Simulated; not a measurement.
# Te on Nb(110): change of the work function

Aim: the work function of Nb(110) at several coverages of Te (hollow site), and the dipole that each adsorbate carries.

Program: an electronic-structure code. Level of theory: plane-wave DFT, LDA, built-in PAW, in the first sound run; inputs show where later runs differ. Results are calculated unless marked as measured.

## (1) Set-up

The cell holds 4 atoms: 4 Nb. Its edges and angles: a = 2.858 Å, b = 2.858 Å, c = 25.000 Å, α = 90.0°, β = 90.0°, γ = 70.5°. Vacuum lies along c.

## (2) The clean slab

The bare slab comes first, as the zero from which every change is counted. The two lowest layers are held at bulk places and the upper ones relax. The dipole correction removes the false field that a one-sided slab makes across the periodic vacuum, so each face gets a flat vacuum level of its own.

Input file input.yaml:

```yaml
crystal:
  lattice:
    - [2.3334523779, -1.65, 0.0]
    - [2.3334523779, 1.65, 0.0]
    - [0.0, 0.0, 25.0003571337]
  atoms:
    - { symbol: Nb, position: [0.0, 0.0, 0.3599948573] }
    - { symbol: Nb, position: [0.5, 0.5, 0.4533316191] }
    - { symbol: Nb, position: [0.0, 0.0, 0.5466683809] }
    - { symbol: Nb, position: [0.5, 0.5, 0.6400051427] }
kpoints:
  mp_grid: { grid: [11, 11, 1] }
hamiltonian:
  xc: lda
scf:
  occupations: { method: fermi_dirac, width: 0.1 }
  convergence: { dr2_threshold: 1.0e-08 }
efield:
  axis: 3
  dipole_correction: true
  ramp_position: 0.97
  ramp_width: 0.06
relax:
  f_tol: 0.02
  max_steps: 60
  constraints: [{ sites: [0, 1] }]
output:
  write_potential: true
  write_density: true
  volumetric_format: npy
```

Command:

```bash
dft run input.yaml --threads 4 --pin off --max-ram 6144MiB --backend cpu --events-out ev --progress --plain --runs-dir out
```

Numbers of over 12 decimals in the logs are rounded to 6 here.

The log of the run:

```text
Engine: dft, aarch64-unknown-linux-gnu
Pseudopotentials: kind: paw
Pseudopotential: Nb, paw, valence charge 13, recommended cutoff 420 eV (normal), Nb.paw
Functional definition: SPW92
  exchange = slater_x
  correlation = pw_c
Crystal: 4 atoms, lattice volume = 192.513 Å³
Basis set: ecut = 420 eV, 3769 PW (Γ)
Bands: 32, of which v1, the nominal top of the filled ones, is band 26 counted from 1 (25 counted from 0)
Symmetry: 4 space group operations
k-points: 36 of 121
Non-local potential: Nb, projectors of the file, l = 0: 3, l = 1: 2, l = 2: 2, l = 3: 1
PAW form: soft (Blöchl's): semilocal exchange-correlation on the pseudo side does not see the compensation charge
PAW frozen core: Nb, regenerated for the run's functional, and the local potential with it (the file was generated under x = pbe(κ = 0.804, μ = 0.219515), c = pbe(β = 0.066725))
PAW one-centre angular grid: Nb, 590 points (default); XC on 64 Gauss nodes
Initial density: superposition of atomic densities (neutral atoms: chi_scale 0, normalization atom), corrected by the library's trained network
Initial wavefunctions: pseudopotential atomic-orbital guess
Functional: x = slater, c = lda
SCF iter   1: F=—  HF=-17768.071289 eV  |F-HF|=—  |Δ(HF+E_count)|=         —  Δρ=1.03e-2  dr2=3.32e0  ethr=1.77e-3  p=0.000 e·Å  D=2.85e-14 V/Å  ΔV_dip=-0.00 eV  dr2_dipole=1.32e-7  V_vac-E_F(+/−)=5.16/5.16 eV  ⟨swp⟩=7.8  Hψ=5511  notcnv=0
efield: sawtooth ramp at fractional position 0.9700 (set: `efield.ramp_position`, or a place that a band, a saddle search or an elastic batch's reference lends), width 0.0600; the density the first Hamiltonian is built on has a dipole p = 0.000 e·Å; the dipole correction subtracts the counter field D = 2.85e-14 V/Å, which shifts the + side's vacuum level by -0.00 eV against the − side's; the planar-averaged density in the ramp window peaks in size at 3.8e-6 e/Å³
preconditioner: auto → LDOS  [metal: Δε(μ)=0.028 eV  Ē_g=3.346 eV  σ=0.100 eV  W_gap=0.07  n_scr=16 (ndim 8)  ℏωp=12.0 eV  f_vac=0.550  D(μ)=5.53/eV (n_scr^D=18)  β→1.0]
SCF iter   2: F=—  HF=-17767.966962 eV  |F-HF|=—  |Δ(HF+E_count)|=   1.04e-1  Δρ=2.48e-3  dr2=4.99e-2  ethr=1.77e-3  p=0.000 e·Å  D=3.78e-5 V/Å  ΔV_dip=-0.00 eV  dr2_dipole=3.02e-7  V_vac-E_F(+/−)=4.78/4.78 eV  ⟨swp⟩=1.8  Hψ=1489  notcnv=0
SCF iter   3: F=—  HF=-17767.965589 eV  |F-HF|=—  |Δ(HF+E_count)|=   1.37e-3  Δρ=7.77e-4  dr2=8.63e-3  ethr=9.59e-5  p=0.000 e·Å  D=4.40e-6 V/Å  ΔV_dip=-0.00 eV  dr2_dipole=4.27e-9  V_vac-E_F(+/−)=4.80/4.80 eV  ⟨swp⟩=2.4  Hψ=1673  notcnv=0
SCF iter   4: F=—  HF=-17767.965198 eV  |F-HF|=—  |Δ(HF+E_count)|=   3.91e-4  Δρ=1.77e-4  dr2=2.01e-4  ethr=1.66e-5  p=0.000 e·Å  D=3.88e-6 V/Å  ΔV_dip=-0.00 eV  dr2_dipole=4.84e-11  V_vac-E_F(+/−)=4.78/4.78 eV  ⟨swp⟩=2.0  Hψ=1447  notcnv=0
SCF iter   5: F=—  HF=-17767.965198 eV  |F-HF|=—  |Δ(HF+E_count)|=   3.73e-8  Δρ=4.30e-5  dr2=2.99e-6  ethr=3.86e-7  p=0.000 e·Å  D=1.14e-6 V/Å  ΔV_dip=-0.00 eV  dr2_dipole=1.46e-10  V_vac-E_F(+/−)=4.78/4.78 eV  ⟨swp⟩=2.1  Hψ=1573  notcnv=0
SCF iter   6: F=—  HF=-17767.965050 eV  |F-HF|=—  |Δ(HF+E_count)|=   1.48e-4  Δρ=1.40e-5  dr2=3.78e-7  ethr=5.76e-9  p=0.000 e·Å  D=6.54e-7 V/Å  ΔV_dip=-0.00 eV  dr2_dipole=5.01e-12  V_vac-E_F(+/−)=4.78/4.78 eV  ⟨swp⟩=3.1  Hψ=2295  notcnv=0
SCF iter   7: F=—  HF=-17767.965050 eV  |F-HF|=—  |Δ(HF+E_count)|=   2.23e-7  Δρ=5.19e-6  dr2=1.21e-7  ethr=7.27e-10  p=0.000 e·Å  D=5.82e-8 V/Å  ΔV_dip=-0.00 eV  dr2_dipole=1.21e-11  V_vac-E_F(+/−)=4.78/4.78 eV  ⟨swp⟩=2.6  Hψ=2069  notcnv=0
SCF iter   8: F=-17767.965050 eV  HF=-17767.965050 eV  |F-HF|=4.34e-9  |Δ(HF+E_count)|=   4.37e-9  Δρ=1.27e-6  dr2=3.06e-9  ethr=1.92e-11  p=0.000 e·Å  D=7.09e-8 V/Å  ΔV_dip=-0.00 eV  dr2_dipole=6.78e-14  V_vac-E_F(+/−)=4.78/4.78 eV  ⟨swp⟩=8.6  Hψ=9214  notcnv=0
SCF 1 converged in 8 iterations: F = -17767.965050 eV  dr2 = 3.06e-9
  greatest PAW one-centre occupation: 0.997 electrons in one spin orbital (limit 2), on the Nb atom at site 1 (counted from 0), in its partial waves of l = 0
relax step   1: F+E_penalty+E_count = -17767.96504983 eV  Δ(F+E_penalty+E_count) = +0.000e0 eV  max|allowed force component| = 8.227e-1 eV/Å  Δτ_max = 0.0000 Å  (8 SCF iters, accepted)
Initial density: handed on by an earlier stage of this run
Initial wavefunctions: those handed on with the density
iter 1 solved again at ethr=2.01e-3 eV; its pass at ethr=3.10e-3 eV (dr2=1.05e0 eV) is discarded
SCF iter   1: F=—  HF=-17768.136844 eV  |F-HF|=—  |Δ(HF+E_count)|=         —  Δρ=1.14e-2  dr2=9.99e-1  ethr=2.01e-3  p=0.000 e·Å  D=2.28e-7 V/Å  ΔV_dip=-0.00 eV  dr2_dipole=5.17e-3  V_vac-E_F(+/−)=4.81/4.81 eV  ⟨swp⟩=1.1  Hψ=4394  notcnv=0
efield: sawtooth ramp at fractional position 0.9700 (set: `efield.ramp_position`, or a place that a band, a saddle search or an elastic batch's reference lends), width 0.0600; the density the first Hamiltonian is built on has a dipole p = 0.000 e·Å; the dipole correction subtracts the counter field D = 2.28e-7 V/Å, which shifts the + side's vacuum level by -0.00 eV against the − side's; the planar-averaged density in the ramp window peaks in size at 1.5e-6 e/Å³
preconditioner: auto → LDOS  [metal: Δε(μ)=0.016 eV  Ē_g=3.413 eV  σ=0.100 eV  W_gap=0.04  n_scr=16 (ndim 8)  ℏωp=12.0 eV  f_vac=0.557  D(μ)=4.90/eV (n_scr^D=16)  β→1.0]
SCF iter   2: F=—  HF=-17768.073869 eV  |F-HF|=—  |Δ(HF+E_count)|=   6.30e-2  Δρ=5.07e-3  dr2=1.93e-1  ethr=1.92e-3  p=0.010 e·Å  D=9.69e-3 V/Å  ΔV_dip=-0.24 eV  dr2_dipole=1.50e-3  V_vac-E_F(+/−)=4.54/4.78 eV  ⟨swp⟩=2.4  Hψ=1749  notcnv=0
SCF iter   3: F=—  HF=-17768.055610 eV  |F-HF|=—  |Δ(HF+E_count)|=   1.83e-2  Δρ=2.00e-3  dr2=3.46e-2  ethr=3.72e-4  p=0.004 e·Å  D=3.82e-3 V/Å  ΔV_dip=-0.10 eV  dr2_dipole=7.21e-4  V_vac-E_F(+/−)=4.70/4.79 eV  ⟨swp⟩=2.9  Hψ=2207  notcnv=0
SCF iter   4: F=—  HF=-17768.050384 eV  |F-HF|=—  |Δ(HF+E_count)|=   5.23e-3  Δρ=4.79e-4  dr2=1.74e-3  ethr=6.65e-5  p=0.005 e·Å  D=4.65e-3 V/Å  ΔV_dip=-0.12 eV  dr2_dipole=3.57e-7  V_vac-E_F(+/−)=4.67/4.79 eV  ⟨swp⟩=2.5  Hψ=1830  notcnv=0
SCF iter   5: F=—  HF=-17768.050344 eV  |F-HF|=—  |Δ(HF+E_count)|=   3.99e-5  Δρ=1.09e-4  dr2=3.32e-5  ethr=3.35e-6  p=0.005 e·Å  D=4.80e-3 V/Å  ΔV_dip=-0.12 eV  dr2_dipole=1.58e-7  V_vac-E_F(+/−)=4.67/4.79 eV  ⟨swp⟩=2.1  Hψ=1564  notcnv=0
SCF iter   6: F=—  HF=-17768.050358 eV  |F-HF|=—  |Δ(HF+E_count)|=   1.31e-5  Δρ=3.42e-5  dr2=6.80e-6  ethr=6.39e-8  p=0.005 e·Å  D=4.66e-3 V/Å  ΔV_dip=-0.12 eV  dr2_dipole=1.51e-6  V_vac-E_F(+/−)=4.67/4.78 eV  ⟨swp⟩=3.2  Hψ=2273  notcnv=0
[...]
SCF iter   4: F=—  HF=-17768.049056 eV  |F-HF|=—  |Δ(HF+E_count)|=   4.67e-3  Δρ=4.93e-4  dr2=2.01e-3  ethr=3.75e-5  p=0.004 e·Å  D=3.95e-3 V/Å  ΔV_dip=-0.10 eV  dr2_dipole=3.42e-4  V_vac-E_F(+/−)=4.69/4.79 eV  ⟨swp⟩=2.1  Hψ=1821  notcnv=0
SCF iter   5: F=—  HF=-17768.048823 eV  |F-HF|=—  |Δ(HF+E_count)|=   2.33e-4  Δρ=1.00e-4  dr2=1.44e-4  ethr=3.87e-6  p=0.004 e·Å  D=3.77e-3 V/Å  ΔV_dip=-0.09 eV  dr2_dipole=3.80e-5  V_vac-E_F(+/−)=4.69/4.79 eV  ⟨swp⟩=3.1  Hψ=2096  notcnv=0
SCF iter   6: F=—  HF=-17768.048824 eV  |F-HF|=—  |Δ(HF+E_count)|=   1.16e-6  Δρ=2.79e-5  dr2=3.26e-6  ethr=2.76e-7  p=0.004 e·Å  D=3.56e-3 V/Å  ΔV_dip=-0.09 eV  dr2_dipole=4.37e-9  V_vac-E_F(+/−)=4.70/4.79 eV  ⟨swp⟩=1.4  Hψ=1308  notcnv=0
SCF iter   7: F=—  HF=-17768.048676 eV  |F-HF|=—  |Δ(HF+E_count)|=   1.48e-4  Δρ=8.74e-6  dr2=1.58e-7  ethr=6.27e-9  p=0.004 e·Å  D=3.45e-3 V/Å  ΔV_dip=-0.09 eV  dr2_dipole=9.42e-9  V_vac-E_F(+/−)=4.70/4.79 eV  ⟨swp⟩=2.4  Hψ=1822  notcnv=0
SCF iter   8: F=—  HF=-17768.048676 eV  |F-HF|=—  |Δ(HF+E_count)|=   9.86e-8  Δρ=1.92e-6  dr2=1.40e-8  ethr=1.92e-11  p=0.004 e·Å  D=3.42e-3 V/Å  ΔV_dip=-0.09 eV  dr2_dipole=2.45e-9  V_vac-E_F(+/−)=4.70/4.79 eV  ⟨swp⟩=10.8  Hψ=9092  notcnv=0
SCF iter   9: F=-17768.048676 eV  HF=-17768.048676 eV  |F-HF|=1.10e-9  |Δ(HF+E_count)|=   6.36e-9  Δρ=7.17e-7  dr2=2.47e-9  ethr=1.92e-11  p=0.004 e·Å  D=3.41e-3 V/Å  ΔV_dip=-0.09 eV  dr2_dipole=5.64e-10  V_vac-E_F(+/−)=4.70/4.79 eV  ⟨swp⟩=9.3  Hψ=7769  notcnv=0
SCF 3 converged in 9 iterations: F = -17768.048676 eV  dr2 = 2.47e-9
relax step   3: F+E_penalty+E_count = -17768.04867613 eV  Δ(F+E_penalty+E_count) = +1.533e-3 eV  max|allowed force component| = 3.923e-1 eV/Å  Δτ_max = 0.1550 Å  (9 SCF iters, rejected (line search))
[...]
relax step   4: F+E_penalty+E_count = -17768.06452240 eV  Δ(F+E_penalty+E_count) = -1.431e-2 eV  max|allowed force component| = 3.594e-2 eV/Å  Δτ_max = 0.0723 Å  (9 SCF iters, accepted)
SCF iter   1: F=—  HF=-17768.065439 eV  |F-HF|=—  |Δ(HF+E_count)|=         —  Δρ=1.10e-3  dr2=1.57e-2  ethr=4.08e-4  p=0.004 e·Å  D=3.71e-3 V/Å  ΔV_dip=-0.09 eV  dr2_dipole=1.79e-3  V_vac-E_F(+/−)=4.70/4.79 eV  ⟨swp⟩=2.1  Hψ=1874  notcnv=0
efield: sawtooth ramp at fractional position 0.9700 (set: `efield.ramp_position`, or a place that a band, a saddle search or an elastic batch's reference lends), width 0.0600; the density the first Hamiltonian is built on has a dipole p = 0.004 e·Å; the dipole correction subtracts the counter field D = 3.71e-3 V/Å, which shifts the + side's vacuum level by -0.09 eV against the − side's; the planar-averaged density in the ramp window peaks in size at 4.1e-7 e/Å³
preconditioner: auto → LDOS  [metal: Δε(μ)=0.030 eV  Ē_g=3.398 eV  σ=0.100 eV  W_gap=0.07  n_scr=16 (ndim 8)  ℏωp=12.0 eV  f_vac=0.561  D(μ)=4.99/eV (n_scr^D=16)  β→1.0]
SCF iter   2: F=—  HF=-17768.064830 eV  |F-HF|=—  |Δ(HF+E_count)|=   6.09e-4  Δρ=2.67e-4  dr2=4.70e-4  ethr=3.01e-5  p=0.004 e·Å  D=4.12e-3 V/Å  ΔV_dip=-0.10 eV  dr2_dipole=1.57e-5  V_vac-E_F(+/−)=4.68/4.79 eV  ⟨swp⟩=1.0  Hψ=1441  notcnv=0
SCF iter   3: F=—  HF=-17768.064811 eV  |F-HF|=—  |Δ(HF+E_count)|=   1.87e-5  Δρ=1.26e-4  dr2=1.41e-4  ethr=9.05e-7  p=0.004 e·Å  D=3.80e-3 V/Å  ΔV_dip=-0.10 eV  dr2_dipole=1.67e-5  V_vac-E_F(+/−)=4.69/4.79 eV  ⟨swp⟩=3.2  Hψ=2291  notcnv=0
SCF iter   4: F=—  HF=-17768.064800 eV  |F-HF|=—  |Δ(HF+E_count)|=   1.12e-5  Δρ=4.51e-5  dr2=1.35e-5  ethr=2.70e-7  p=0.004 e·Å  D=3.88e-3 V/Å  ΔV_dip=-0.10 eV  dr2_dipole=3.51e-7  V_vac-E_F(+/−)=4.69/4.79 eV  ⟨swp⟩=2.2  Hψ=1555  notcnv=0
SCF iter   5: F=—  HF=-17768.064799 eV  |F-HF|=—  |Δ(HF+E_count)|=   8.81e-7  Δρ=1.05e-5  dr2=1.03e-6  ethr=2.59e-8  p=0.004 e·Å  D=3.88e-3 V/Å  ΔV_dip=-0.10 eV  dr2_dipole=9.56e-8  V_vac-E_F(+/−)=4.69/4.79 eV  ⟨swp⟩=2.1  Hψ=1403  notcnv=0
SCF iter   6: F=—  HF=-17768.064649 eV  |F-HF|=—  |Δ(HF+E_count)|=   1.50e-4  Δρ=2.57e-6  dr2=4.49e-8  ethr=1.99e-9  p=0.004 e·Å  D=3.87e-3 V/Å  ΔV_dip=-0.10 eV  dr2_dipole=4.26e-9  V_vac-E_F(+/−)=4.69/4.79 eV  ⟨swp⟩=2.1  Hψ=1528  notcnv=0
SCF iter   7: F=-17768.064649 eV  HF=-17768.064649 eV  |F-HF|=6.98e-10  |Δ(HF+E_count)|=   3.77e-9  Δρ=8.57e-7  dr2=2.76e-9  ethr=1.92e-11  p=0.004 e·Å  D=3.86e-3 V/Å  ΔV_dip=-0.10 eV  dr2_dipole=3.09e-10  V_vac-E_F(+/−)=4.69/4.79 eV  ⟨swp⟩=10.1  Hψ=8466  notcnv=0
SCF 5 converged in 7 iterations: F = -17768.064649 eV  dr2 = 2.76e-9
relax step   5: F+E_penalty+E_count = -17768.06464924 eV  Δ(F+E_penalty+E_count) = -1.268e-4 eV  max|allowed force component| = 1.013e-2 eV/Å  Δτ_max = 0.0149 Å  (7 SCF iters, accepted)
NSCF: frozen V_eff on 36 k-points
the band table was solved once a step of the walk had ended and its energy, with any forces and stress, was formed, with the checks that follow a solve (5569 applications of the Hamiltonian). They found nothing against the state; the energy, forces and stress were not computed again (output.eigenvalues in the input reference)
WARN: The output density's exchange-correlation potential varies sharply where the density is thin. Do not read a vacuum level from v_tot or v_xc, or from such a field of the output density. On a cell that repeats whose density bears no net charge and no dipole along the vacuum's axis use v_es (v_loc + v_h of the components); under efield.dipole_correction with no amplitude use v_es + v_field, which holds any externa [...]
SCF converged after 7 iterations
Free energy (F): -17768.064649 eV
Harris-Foulkes:  -17768.064649 eV  (|F-HF|=6.98e-10)
Internal energy: -17767.898726 eV  (E = F + TS)
E sigma→0 (E₀):  -17767.981687 eV
Entropy (-TS):   -0.165924 eV (-41.481 meV/atom)
Fermi energy:    3.743329 eV
Dipole field:    D = 0.003837 V/Å  (p = 0.004082 e·Å, saw-weighted, corrected)
Work function:   Φ+ = 4.6912 eV   Φ− = 4.7872 eV
Levels:          The Fermi level and band energies are counted from a zero that moves with the ramp; work functions are not
--- Per-component energies (eV) ---
  E_band       = -1001.895125
  E_kinetic    = 1579.443373
  E_local      = -58059.873024  (includes V_loc(G=0)·N_el)
  E_nonlocal   = 500.807470
  E_hartree    = 28135.091013
  E_xc         = -695.095070
  E_vxc        = -847.119981  (∫ρ·V_xc dr)
  E_paw        = -11861.386018  (= ΣΔE_a)
  E_vpaw       = -445.348715  (= ΣTr[D̂ρ^β])
  E_aug_tail   = 0.000023  (compensation charges beyond the density's cutoff)
  E_efield     = 0.000008  (sawtooth field / dipole correction)
  E_vefield    = 0.015726  (∫n·V_field dr)
  E_ewald      = 22631.410722
  E_core_change = 1.702777  (= ΣΔE_core)
  E_smearing   = -0.165924  (= −TS)
  E_closure    = 0.000000  (closes the sum)
  Σ components = -17768.064649   (vs F -17768.064649, Δ=0.00e0)
--- Forces (eV/Å), atoms counted from 1 ---
  atom   1  Nb     0.00000000     0.00000000     0.83725774
  atom   2  Nb     0.00000000     0.00000000    -0.85504263
  atom   3  Nb     0.00000000     0.00000000     0.00760592
  atom   4  Nb     0.00000000     0.00000000     0.01012689
  max |Σ_I F_I| component: 5.21e-5 eV/Å
--- Band table (eV; the first three rows and the last of 36) ---
  k-point 0: bands = [... 22 lower, 3.1760, 3.2615, 3.4122, 3.9192, 4.0074, 4.0760, 4.5360, 5.4300, ... 2 higher]
  k-point 1: bands = [... 22 lower, 3.1261, 3.1757, 3.3238, 3.7945, 4.0675, 4.2169, 4.2935, 5.2505, ... 2 higher]
  k-point 2: bands = [... 22 lower, 2.8863, 3.0246, 3.2371, 3.4208, 3.6063, 4.3029, 4.7107, 4.7685, ... 2 higher]
  k-point 35: bands = [... 22 lower, 2.0840, 3.0403, 3.3419, 4.9648, 5.2960, 6.1124, 6.1395, 6.4137, ... 2 higher]
--- Relaxed structure (5 steps of the walk, 4 accepted, 0 SCFs on fresh bases) ---
  F+E_penalty+E_count = -17768.06464924 eV   max|allowed force component| = 1.013e-2 eV/Å
  atoms:
    - { symbol: Nb, position: [0.0, 0.0, 0.359995] }
    - { symbol: Nb, position: [0.5, 0.5, 0.4533316191] }
    - { symbol: Nb, position: [0.0, 0.0, 0.544188] }
    - { symbol: Nb, position: [0.5, 0.5, 0.629889] }
```

Run time: 21 s. Hardware: 4 threads of Arm Neoverse V2, shared host; peak memory 0.49 GiB.

Step by step:

```tsv
step	energy less that of the first step (eV)	largest force component (eV/Å)
1	0.0000	0.8227
2	-0.0852	0.4309
3	-0.0836	0.3923
4	-0.0995	0.0359
5	-0.0996	0.0101
```

Relaxation step 3 was tried and not accepted.

Forces are held to the 4 operations that the run works with; a distortion that breaks them can't arise in this run.

The atoms that moved most (Å):

```tsv
atom	dx	dy	dz	length
Nb4	0.000	0.000	-0.253	0.253
Nb3	0.000	0.000	-0.062	0.062
```

Numbers from this step:

```yaml
energy_at_zero_smearing: -17767.9817 eV
work_function_upper_face: 4.691 eV
work_function_lower_face: 4.787 eV
dipole_along_the_normal: 0.004082 e·Å
step_between_the_vacuum_levels: -0.09593 eV
```

Running mean over 2.333 Å of the planar mean; the ramp of the sawtooth is left out. Table of electron's electrostatic potential energy less the Fermi level by z:

```tsv
z (Å)	electron's electrostatic potential energy less the Fermi level (eV)
3.5	4.79
4.0	4.79
4.5	4.78
5.0	4.77
5.5	4.73
6.0	4.60
6.5	4.21
7.0	3.05
7.5	-0.265
8.0	-5.65
8.5	-9.67
9.0	-10.8
9.5	-10.9
10.0	-10.8
10.5	-10.7
11.0	-10.7
11.5	-10.9
12.0	-11.2
12.5	-11.4
13.0	-11.2
13.5	-11.0
14.0	-11.6
14.5	-12.6
15.0	-12.5
15.5	-11.5
16.0	-10.6
16.5	-8.06
17.0	-2.92
17.5	1.72
18.0	3.72
18.5	4.37
19.0	4.59
19.5	4.66
20.0	4.68
20.5	4.69
21.0	4.69
21.5	4.69
```

The relaxation took 5 steps and lowered the energy by 0.100 eV; the largest force on the free atoms ends at 0.010 eV/Å.

The work function of the upper face is 4.69 eV.

[end of part 1 of 5]

[Logs are printed without paths, hosts, clocks, repeated set-up lines and the standing remarks that a program may print on its own settings, such as how far it seeks lower states.]

[Hosts, paths, dates, database ids (printed as entryN), source tags and the programs' standing remarks are cut or masked in the printed files.]

[Maps of the electrostatic potential energy from the program leave out the sawtooth potential of an applied field or a dipole correction, so their vacuum need not be flat; planar profiles and work functions include it.]
